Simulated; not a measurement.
# Phonon-limited resistivity of MgTl in the Bh ordering

Aim: how strongly do electrons couple to phonons in MgTl in the Bh ordering, and what resistivity does that give?

Calculated with an electronic-structure code; DFT PBE, scalar-relativistic, plane waves, PAW, in the first sound run; inputs show where later runs differ.

The structure was built from a prototype and need not be the compound's stable phase.

## Step 1: The starting structure

Symmetry: P-6m2, No. 187, hexagonal system. The conventional cell has a = 3.324 Å, b = 3.324 Å, c = 5.428 Å, α = 90.00°, β = 90.00°, γ = 120.00°. Nearest to Mg lie 6 Mg at 3.32 Å and 6 Tl at 3.32 Å. Nearest to Tl lie 6 Tl at 3.32 Å and 6 Mg at 3.32 Å. Farther neighbours are not listed.

## Step 2: Relaxation

Lattice constant and positions set the bands and the force constants, so the cell is relaxed first.

input.yaml reads:

```yaml
crystal:
  lattice:
    - [3.32399, 0.0, 0.0]
    - [-1.662, 2.87866, 0.0]
    - [0.0, 0.0, 5.42808]
  atoms:
    - { symbol: Mg, position: [0.33333333, 0.66666667, 0.25] }
    - { symbol: Tl, position: [0.66666667, 0.33333333, 0.75] }
kpoints:
  mp_grid: { grid: [12, 12, 6] }
hamiltonian:
  xc: pbe
scf:
  occupations: { method: gaussian, width: 0.1 }
output:
  forces: true
  stress: true
  eigenvalues: true
relax:
  adjacent_minimum: "off"
  f_tol: 0.005
  max_steps: 80
  cell: { stress_tol: 0.05 }
```

Started as:

```sh
dft run input.yaml --threads 4 --pin off --max-ram 8192MiB --backend cpu --events-out ev --progress --plain --runs-dir out
```

Numbers of over 12 decimals in the logs are rounded to 6 here.

Log:

```text
Engine: dft, x86_64-unknown-linux-gnu
Pseudopotentials: kind: paw
Pseudopotential: Mg, paw, valence charge 10, recommended cutoff 420 eV (normal), Mg.paw
Pseudopotential: Tl, paw, valence charge 13, recommended cutoff 420 eV (normal), Tl.paw
Functional definition: PBE
  parameter kappa = 0.804
  parameter beta = 0.066725
  exchange = pbe_x(kappa = kappa, mu = beta*pi^2/3)
  correlation = pbe_c(beta = beta)
Crystal: 2 atoms, lattice volume = 51.939 Å³
Basis set: ecut = 420 eV, 1039 PW (Γ), exchange–correlation on 48×48×80 points (8 copies of the dense FFT grid, shifted against one another)
Bands: 16, of which v1, the nominal top of the filled ones, is band 12 counted from 1 (11 counted from 0)
Symmetry: 12 space group operations
Space group: P-6m2 (ITA 187), of the structure as read, at distance tolerance 3.7e-5 Å
k-points: 76 of 864 (time reversal used)
Non-local potential: Mg, projectors of the file, l = 0: 3, l = 1: 2, l = 2: 1
Non-local potential: Tl, projectors of the file, l = 0: 2, l = 1: 2, l = 2: 2, l = 3: 1
PAW form: soft (Blöchl's): semilocal exchange-correlation on the pseudo side does not see the compensation charge
PAW one-centre angular grid: Mg, 110 points (default); XC on 64 Gauss nodes
PAW one-centre angular grid: Tl, 590 points (default); XC on 64 Gauss nodes
Initial density: superposition of atomic densities (neutral atoms: chi_scale 0, normalization atom), corrected by the library's trained network
Initial wavefunctions: pseudopotential atomic-orbital guess
Functional: x = pbe(κ = 0.804, μ = 0.219515), c = pbe(β = 0.066725)
SCF iter   1: F=—  HF=-13367.942981 eV  |F-HF|=—  |Δ(HF+E_count)|=         —  Δρ=1.15e-3  dr2=1.34e-3  ethr=1.77e-3  ⟨swp⟩=5.3  Hψ=6048  notcnv=0
preconditioner: auto → none  [insulator: Δε(μ)=0.155 eV  Ē_g=13.346 eV  σ=0.100 eV  W_gap=0.72  n_scr=10 (ndim 8)  ℏωp=20.0 eV  f_vac=0.000  D(μ)=0.31/eV (n_scr^D=0)  ε∞_Penn≈3.2]
SCF iter   2: F=—  HF=-13367.941698 eV  |F-HF|=—  |Δ(HF+E_count)|=   1.28e-3  Δρ=5.68e-4  dr2=2.75e-4  ethr=5.84e-6  ⟨swp⟩=2.1  Hψ=2483  notcnv=0
SCF iter   3: F=—  HF=-13367.941676 eV  |F-HF|=—  |Δ(HF+E_count)|=   2.16e-5  Δρ=2.62e-4  dr2=4.30e-5  ethr=1.20e-6  ⟨swp⟩=1.8  Hψ=1284  notcnv=0
SCF iter   4: F=—  HF=-13367.941683 eV  |F-HF|=—  |Δ(HF+E_count)|=   7.15e-6  Δρ=1.10e-4  dr2=7.01e-6  ethr=1.87e-7  ⟨swp⟩=1.1  Hψ=1204  notcnv=0
SCF iter   5: F=—  HF=-13367.941685 eV  |F-HF|=—  |Δ(HF+E_count)|=   1.24e-6  Δρ=3.17e-5  dr2=4.47e-7  ethr=3.05e-8  ⟨swp⟩=1.5  Hψ=1247  notcnv=0
SCF iter   6: F=-13367.941685 eV  HF=-13367.941685 eV  |F-HF|=2.59e-9  |Δ(HF+E_count)|=   8.74e-8  Δρ=4.19e-6  dr2=8.20e-9  ethr=4.35e-10  ⟨swp⟩=6.8  Hψ=5651  notcnv=0
SCF 1 converged in 6 iterations: F = -13367.941685 eV  dr2 = 8.20e-9
  greatest PAW one-centre occupation: 1.000 electrons in one spin orbital (limit 2), on the Mg atom at site 0 (counted from 0), in its partial waves of l = 0
relax step   1: F+E_penalty+E_count = -13367.94168464 eV  Δ(F+E_penalty+E_count) = +0.000e0 eV  max|allowed force component| = 6.939e-18 eV/Å  Δτ_max = 0.0000 Å  P = +0.546 GPa  Ω = 51.939 Å³  (6 SCF iters, dr2 threshold 1.00e-7 eV, accepted)
Crystal: 2 atoms, lattice volume = 52.592 Å³
Basis set: ecut = 420 eV, 1085 PW (Γ), exchange–correlation on 48×48×80 points (8 copies of the dense FFT grid, shifted against one another)
Initial density: handed on by an earlier stage of this run
Initial wavefunctions: those handed on with the density
iter 1 solved again at ethr=2.57e-6 eV; its pass at ethr=3.10e-3 eV (dr2=5.91e-4 eV) is discarded
SCF iter   1: F=—  HF=-13367.957608 eV  |F-HF|=—  |Δ(HF+E_count)|=         —  Δρ=7.31e-4  dr2=5.93e-4  ethr=2.57e-6  ⟨swp⟩=2.2  Hψ=8595  notcnv=0
preconditioner: auto → Kerker (q_TF=auto, 2.377 Å⁻¹)  [metal: Δε(μ)=0.012 eV  Ē_g=13.266 eV  σ=0.100 eV  W_gap=0.07  n_scr=10 (ndim 8)  ℏωp=19.8 eV  f_vac=0.000  D(μ)=0.86/eV (n_scr^D=2)]
SCF iter   2: F=—  HF=-13367.957539 eV  |F-HF|=—  |Δ(HF+E_count)|=   6.94e-5  Δρ=5.03e-4  dr2=2.93e-4  ethr=2.57e-6  ⟨swp⟩=1.0  Hψ=1216  notcnv=0
SCF iter   3: F=—  HF=-13367.957482 eV  |F-HF|=—  |Δ(HF+E_count)|=   5.70e-5  Δρ=8.50e-5  dr2=8.43e-6  ethr=1.27e-6  ⟨swp⟩=1.7  Hψ=1293  notcnv=0
SCF iter   4: F=—  HF=-13367.957476 eV  |F-HF|=—  |Δ(HF+E_count)|=   5.83e-6  Δρ=2.92e-5  dr2=3.62e-7  ethr=3.67e-8  ⟨swp⟩=2.5  Hψ=1867  notcnv=0
SCF iter   5: F=-13367.957476 eV  HF=-13367.957476 eV  |F-HF|=8.33e-9  |Δ(HF+E_count)|=   3.44e-9  Δρ=6.78e-6  dr2=3.53e-8  ethr=8.70e-10  ⟨swp⟩=5.2  Hψ=5657  notcnv=0
SCF 2 converged in 5 iterations: F = -13367.957476 eV  dr2 = 3.53e-8
relax step   2: F+E_penalty+E_count = -13367.95747570 eV  Δ(F+E_penalty+E_count) = -1.579e-2 eV  max|allowed force component| = 1.619e-17 eV/Å  Δτ_max = 0.0000 Å  P = -0.089 GPa  Ω = 52.592 Å³  energy of the carried Pulay correction = -1.094e-4 eV  (5 SCF iters, dr2 threshold 2.00e-7 eV, accepted)
Crystal: 2 atoms, lattice volume = 51.658 Å³
Basis set: ecut = 420 eV, 1025 PW (Γ), exchange–correlation on 48×48×80 points (8 copies of the dense FFT grid, shifted against one another)
iter 1 solved again at ethr=6.92e-6 eV; its pass at ethr=3.10e-3 eV (dr2=1.59e-3 eV) is discarded
SCF iter   1: F=—  HF=-13367.992398 eV  |F-HF|=—  |Δ(HF+E_count)|=         —  Δρ=1.63e-3  dr2=1.61e-3  ethr=6.92e-6  ⟨swp⟩=2.0  Hψ=8737  notcnv=0
preconditioner: auto → none  [metal: Δε(μ)=0.070 eV  Ē_g=13.310 eV  σ=0.100 eV  W_gap=0.36  n_scr=8 (ndim 8)  ℏωp=20.0 eV  f_vac=0.000  D(μ)=0.86/eV (n_scr^D=2)]
SCF iter   2: F=—  HF=-13367.992144 eV  |F-HF|=—  |Δ(HF+E_count)|=   2.54e-4  Δρ=7.17e-4  dr2=2.17e-4  ethr=6.92e-6  ⟨swp⟩=2.6  Hψ=1762  notcnv=0
SCF iter   3: F=—  HF=-13367.992164 eV  |F-HF|=—  |Δ(HF+E_count)|=   2.01e-5  Δρ=1.82e-4  dr2=1.34e-5  ethr=9.45e-7  ⟨swp⟩=1.0  Hψ=1218  notcnv=0
SCF iter   4: F=—  HF=-13367.992161 eV  |F-HF|=—  |Δ(HF+E_count)|=   3.31e-6  Δρ=2.09e-5  dr2=3.23e-7  ethr=5.82e-8  ⟨swp⟩=1.9  Hψ=1334  notcnv=0
SCF iter   5: F=-13367.992161 eV  HF=-13367.992161 eV  |F-HF|=4.95e-8  |Δ(HF+E_count)|=   3.32e-9  Δρ=9.73e-6  dr2=7.77e-8  ethr=8.70e-10  ⟨swp⟩=5.7  Hψ=5651  notcnv=0
SCF 3 converged in 5 iterations: F = -13367.992161 eV  dr2 = 7.77e-8
relax step   3: F+E_penalty+E_count = -13367.99216066 eV  Δ(F+E_penalty+E_count) = -3.468e-2 eV  max|allowed force component| = 1.099e-17 eV/Å  Δτ_max = 0.0000 Å  P = +0.188 GPa  Ω = 51.658 Å³  energy of the carried Pulay correction = +5.831e-5 eV  (5 SCF iters, dr2 threshold 2.00e-7 eV, accepted)
[...]
relax step   4: F+E_penalty+E_count = -13367.98516501 eV  Δ(F+E_penalty+E_count) = +6.996e-3 eV  max|allowed force component| = 1.619e-17 eV/Å  Δτ_max = 0.0000 Å  P = +0.622 GPa  Ω = 51.104 Å³  energy of the carried Pulay correction = +1.630e-4 eV  (5 SCF iters, dr2 threshold 2.00e-7 eV, rejected (line search))
[...]
relax step   5: F+E_penalty+E_count = -13367.99571772 eV  Δ(F+E_penalty+E_count) = -3.557e-3 eV  max|allowed force component| = 1.388e-17 eV/Å  Δτ_max = 0.0000 Å  P = +0.073 GPa  Ω = 51.835 Å³  energy of the carried Pulay correction = +3.093e-5 eV  (7 SCF iters, accepted)
[...]
relax step   6: F+E_penalty+E_count = -13367.99641717 eV  Δ(F+E_penalty+E_count) = -6.994e-4 eV  max|allowed force component| = 6.939e-18 eV/Å  Δτ_max = 0.0000 Å  P = -0.004 GPa  Ω = 51.936 Å³  energy of the carried Pulay correction = +1.233e-5 eV  (4 SCF iters, dr2 threshold 2.00e-7 eV, accepted)
Basis set: ecut = 420 eV, 1031 PW (Γ), exchange–correlation on 48×48×72 points (8 copies of the dense FFT grid, shifted against one another)
Initial wavefunctions: pseudopotential atomic-orbital guess (no wavefunctions were taken with the density)
iter 1 solved again at ethr=1.23e-7 eV; its pass at ethr=3.10e-3 eV (dr2=2.83e-5 eV) is discarded
SCF iter   1: F=—  HF=-13367.996477 eV  |F-HF|=—  |Δ(HF+E_count)|=         —  Δρ=1.04e-4  dr2=6.88e-7  ethr=1.23e-7  ⟨swp⟩=3.0  Hψ=9387  notcnv=0
preconditioner: auto → none  [metal: Δε(μ)=0.098 eV  Ē_g=13.306 eV  σ=0.100 eV  W_gap=0.45  n_scr=8 (ndim 8)  ℏωp=20.0 eV  f_vac=0.000  D(μ)=0.75/eV (n_scr^D=2)]
SCF iter   2: F=—  HF=-13367.996470 eV  |F-HF|=—  |Δ(HF+E_count)|=   7.04e-6  Δρ=5.15e-5  dr2=1.47e-7  ethr=2.99e-9  ⟨swp⟩=2.1  Hψ=1710  notcnv=0
SCF iter   3: F=—  HF=-13367.996472 eV  |F-HF|=—  |Δ(HF+E_count)|=   2.35e-6  Δρ=9.92e-6  dr2=2.97e-8  ethr=6.37e-10  ⟨swp⟩=2.0  Hψ=1788  notcnv=0
SCF iter   4: F=—  HF=-13367.996472 eV  |F-HF|=—  |Δ(HF+E_count)|=   6.36e-8  Δρ=1.70e-6  dr2=4.15e-10  ethr=1.29e-10  ⟨swp⟩=2.0  Hψ=1771  notcnv=0
SCF iter   5: F=—  HF=-13367.996472 eV  |F-HF|=—  |Δ(HF+E_count)|=   1.82e-9  Δρ=4.16e-7  dr2=2.65e-11  ethr=1.81e-12  ⟨swp⟩=2.1  Hψ=1675  notcnv=0
SCF iter   6: F=-13367.996472 eV  HF=-13367.996472 eV  |F-HF|=7.28e-12  |Δ(HF+E_count)|=  7.64e-11  Δρ=4.67e-8  dr2=5.66e-13  ethr=1.00e-12  ⟨swp⟩=5.1  Hψ=4757  notcnv=0
SCF 7 converged in 6 iterations: F = -13367.996472 eV  dr2 = 5.66e-13
relax step   7: F+E_penalty+E_count = -13367.99647200 eV  Δ(F+E_penalty+E_count) = -5.483e-5 eV  max|allowed force component| = 2.313e-18 eV/Å  Δτ_max = 0.0000 Å  P = -0.011 GPa  Ω = 51.936 Å³  stress off target by 1.36e-2 GPa  SCF on the basis re-selected at this cell (its energy is not comparable with the rows above)  (6 SCF iters)
basis re-selected at this cell: Δ(F+E_penalty+E_count) = -5.483e-5 eV, ΔP = -0.007 GPa vs the last step (what re-selecting the basis moved, of the pressure what is left beyond the Pulay correction that the steps carried, after the strain that the cell walked since its last selection, with what the two solves' SCF thresholds leave and, on support functions, any second-order correction that the steps lacked; it is no measure of the basis error at this ecutwfc). The dense FFT grid was sized anew with the basis: this SCF ran on 24×24×36 points, the steps before it on 24×24×40, so part of this shift can come from that change (see relax.cell in the input reference). [rest of the remark cut]
SCF converged after 6 iterations
Free energy (F): -13367.996472 eV
Harris-Foulkes:  -13367.996472 eV  (|F-HF|=7.28e-12)
Internal energy: -13367.992699 eV  (E = F + TS)
E sigma→0 (E₀):  -13367.994586 eV
Entropy (-TS):   -0.003773 eV (-1.886 meV/atom)
Fermi energy:    8.245194 eV
--- Per-component energies (eV) ---
  E_band       = -355.141161
  E_kinetic    = 408.760560
  E_local      = -2513.840370  (includes V_loc(G=0)·N_el)
  E_nonlocal   = 412.515556
  E_hartree    = 909.428563
  E_xc         = -259.108288
  E_vxc        = -178.887937  (∫ρ·V_xc dr)
  E_paw        = -10457.439038  (= ΣΔE_a)
  E_vpaw       = -302.546137  (= ΣTr[D̂ρ^β])
  E_aug_tail   = 0.000033  (compensation charges beyond the density's cutoff)
  E_ewald      = -1868.309716
  E_smearing   = -0.003773  (= −TS)
  E_closure    = -0.000000  (closes the sum)
  Σ components = -13367.996472   (vs F -13367.996472, Δ=0.00e0)
--- Forces (eV/Å), atoms counted from 1 ---
  atom   1  Mg     0.00000000    -0.00000000     0.00000000
  atom   2  Tl     0.00000000    -0.00000000    -0.00000000
  max |Σ_I F_I| component: 2.31e-17 eV/Å
--- Stress (GPa, compression-positive) ---
       -0.010073      -0.000000      -0.000000
       -0.000000      -0.010073      -0.000000
       -0.000000      -0.000000      -0.013631
  P = ⅓ Tr σ = -0.0113 GPa (-0.113 kbar)
--- Band table (eV; the first three rows and the last of 76) ---
  k-point 0: bands = [... 8 lower, -3.0229, -0.9154, 6.4505, 7.0022, 15.8679, 15.8679, 17.9017, 18.2687]
  k-point 1: bands = [... 8 lower, -3.0239, -0.7870, 4.7977, 9.0210, 16.0553, 16.0553, 17.9002, 18.2858]
  k-point 2: bands = [... 8 lower, -3.0260, -0.4680, 3.3938, 11.5693, 16.5608, 16.5608, 17.1044, 18.3179]
  k-point 75: bands = [... 8 lower, -3.0426, 3.9020, 7.5107, 7.5533, 8.1037, 9.2056, 9.5411, 18.6893]
--- Relaxed structure (6 steps of the walk, 5 accepted, 1 SCFs on fresh bases) ---
  F+E_penalty+E_count = -13367.99647200 eV   max|allowed force component| = 2.313e-18 eV/Å   (the final SCF, on the basis selected at the relaxed cell)
  cell:  # Å, volume = 51.9363 Å³
    - [3.468329, 3.0121040437347256e-6, 0.0]
    - [-1.734167, 3.003660, 0.0]
    - [0.0, 0.0, 4.985398]
  atoms:
    - { symbol: Mg, position: [0.333333, 0.666667, 0.25] }
    - { symbol: Tl, position: [0.666667, 0.333333, 0.75] }
```

The job ended after 7.3 s (4 threads of Intel Xeon Platinum 8375C at 2.90GHz (Ice Lake), shared host; peak memory 0.48 GiB).

The steps of the relaxation:

| step | energy less that of the first step (eV) | largest force component (eV/Å) | pressure (GPa) | volume (Å³) |
| --- | --- | --- | --- | --- |
| 1 | 0.0000 | 0.0000 | 0.55 | 51.94 |
| 2 | -0.0158 | 0.0000 | -0.09 | 52.59 |
| 3 | -0.0505 | 0.0000 | 0.19 | 51.66 |
| 4 | -0.0435 | 0.0000 | 0.62 | 51.10 |
| 5 | -0.0540 | 0.0000 | 0.07 | 51.84 |
| 6 | -0.0547 | 0.0000 | 0.00 | 51.94 |
| 7* | -0.0548 | 0.0000 | -0.01 | 51.94 |

Relaxation steps marked * repeat the geometry before them on a plane-wave basis chosen anew for their cell, so energy and pressure can jump there. Relaxation step 4 was tried and not accepted.

The run keeps the 12 symmetry operations that it works with, so distortions that break them were not tested.

| conventional cell, symmetrised | before | after | change |
| --- | --- | --- | --- |
| a (Å) | 3.324 | 3.468 | +4.3 % |
| b (Å) | 3.324 | 3.468 | +4.3 % |
| c (Å) | 5.428 | 4.985 | -8.2 % |
| volume (Å³/atom) | 25.97 | 25.97 | -0.0 % |

Final coordinates:

```cif
data_structure
_symmetry_space_group_name_H-M 'P 1'
_symmetry_Int_Tables_number 1
_cell_length_a 3.4683
_cell_length_b 3.4683
_cell_length_c 4.9854
_cell_angle_alpha 90.000
_cell_angle_beta 90.000
_cell_angle_gamma 120.000
_cell_volume 51.94
loop_
_atom_site_label
_atom_site_type_symbol
_atom_site_fract_x
_atom_site_fract_y
_atom_site_fract_z
_atom_site_occupancy
Mg1 Mg 0.33333 0.66667 0.25000 1
Tl2 Tl 0.66667 0.33333 0.75000 1
```

This step gave:

```yaml
pressure: -0.01126 GPa
volume_per_atom: 25.97 Å³
metallic_on_mesh: yes
gap_on_the_k_mesh: 0 eV
```

The largest force is now zero by symmetry and the largest stress component 0.014 GPa.

## Step 3: Relaxing tightly for phonons

No force is left; the cell is relaxed once more with another smearing and tight thresholds.

input.yaml, the sections that differ from step 2:

```yaml
crystal:
  lattice:
    - [3.4683292392, 3.0121e-06, 0.0]
    - [-1.7341672282, 3.0036597238, 0.0]
    - [0.0, 0.0, 4.9853975643]
  atoms:
    - { symbol: Mg, position: [0.3333333333, 0.6666666667, 0.25] }
    - { symbol: Tl, position: [0.6666666667, 0.3333333333, 0.75] }
scf:
  occupations: { method: methfessel_paxton, width: 0.2 }
relax:
  adjacent_minimum: "off"
  f_tol: 0.001
  max_steps: 60
  cell: { stress_tol: 0.01 }
# kpoints, hamiltonian, output: as in step 2
```

Log:

```text
[the first part of the log is left out]
  E_hartree    = 909.298826
  E_xc         = -259.114228
  E_vxc        = -178.894804  (∫ρ·V_xc dr)
  E_paw        = -10457.431121  (= ΣΔE_a)
  E_vpaw       = -302.533665  (= ΣTr[D̂ρ^β])
  E_aug_tail   = 0.000033  (compensation charges beyond the density's cutoff)
  E_ewald      = -1868.502725
  E_smearing   = 0.000296  (= −TS)
  E_closure    = 0.000000  (closes the sum)
  Σ components = -13367.994059   (vs F -13367.994059, Δ=0.00e0)
[...]
--- Stress (GPa, compression-positive) ---
       -0.001080      -0.000000       0.000000
        0.000000      -0.001080       0.000000
        0.000000       0.000000      -0.001947
  P = ⅓ Tr σ = -0.0014 GPa (-0.014 kbar)
--- Band table (eV; the first three rows and the last of 76) ---
[...]
--- Relaxed structure (3 steps of the walk, 3 accepted, 1 SCFs on fresh bases) ---
[...]
cell:  # Å, volume = 51.9262 Å³
    - [3.465702, 3.009844658355765e-6, 0.0]
    - [-1.732854, 3.001385, 0.0]
    - [0.0, 0.0, 4.991987]
  atoms:
    - { symbol: Mg, position: [0.333333, 0.666667, 0.25] }
    - { symbol: Tl, position: [0.666667, 0.333333, 0.75] }
```

Run time: 4.3 s. Hardware: 4 threads; peak memory 0.48 GiB.

The steps of the relaxation:

| step | energy less that of the first step (eV) | largest force component (eV/Å) | pressure (GPa) | volume (Å³) |
| --- | --- | --- | --- | --- |
| 1 | 0.0000 | 0.0000 | -0.01 | 51.94 |
| 2 | 0.0000 | 0.0000 | 0.00 | 51.93 |
| 3 | 0.0000 | 0.0000 | 0.00 | 51.93 |
| 4 | 0.0000 | 0.0000 | 0.00 | 51.93 |

The log counts 1 steps on a newly chosen plane-wave basis, not all of them marked here; energy and pressure can jump at such steps.

| conventional cell, symmetrised | before | after | change |
| --- | --- | --- | --- |
| a (Å) | 3.468 | 3.466 | -0.1 % |
| b (Å) | 3.468 | 3.466 | -0.1 % |
| c (Å) | 4.985 | 4.992 | +0.1 % |
| volume (Å³/atom) | 25.97 | 25.96 | -0.0 % |

The relaxed structure:

```
Mg Tl
1.0
     3.46570    0.00000    0.00000
    -1.73285    3.00138    0.00000
     0.00000    0.00000    4.99199
Mg Tl
1 1
Cartesian
  0.0000 2.0009 1.2480
  1.7329 1.0005 3.7440
```

Numbers from this step:

```
pressure        : -0.001369 GPa
volume per atom : 25.96 Å³
```

The largest force is now zero by symmetry and the largest stress component 0.0019 GPa, small enough for phonons.

(Continued in part 2 of 4.)

[Logs are printed without paths, hosts, clocks, repeated set-up lines and the standing remarks that a program may print on its own settings, such as how far it seeks lower states.]

[Hosts, paths, dates, database ids (printed as entryN), source tags and the programs' standing remarks are cut or masked in the printed files.]
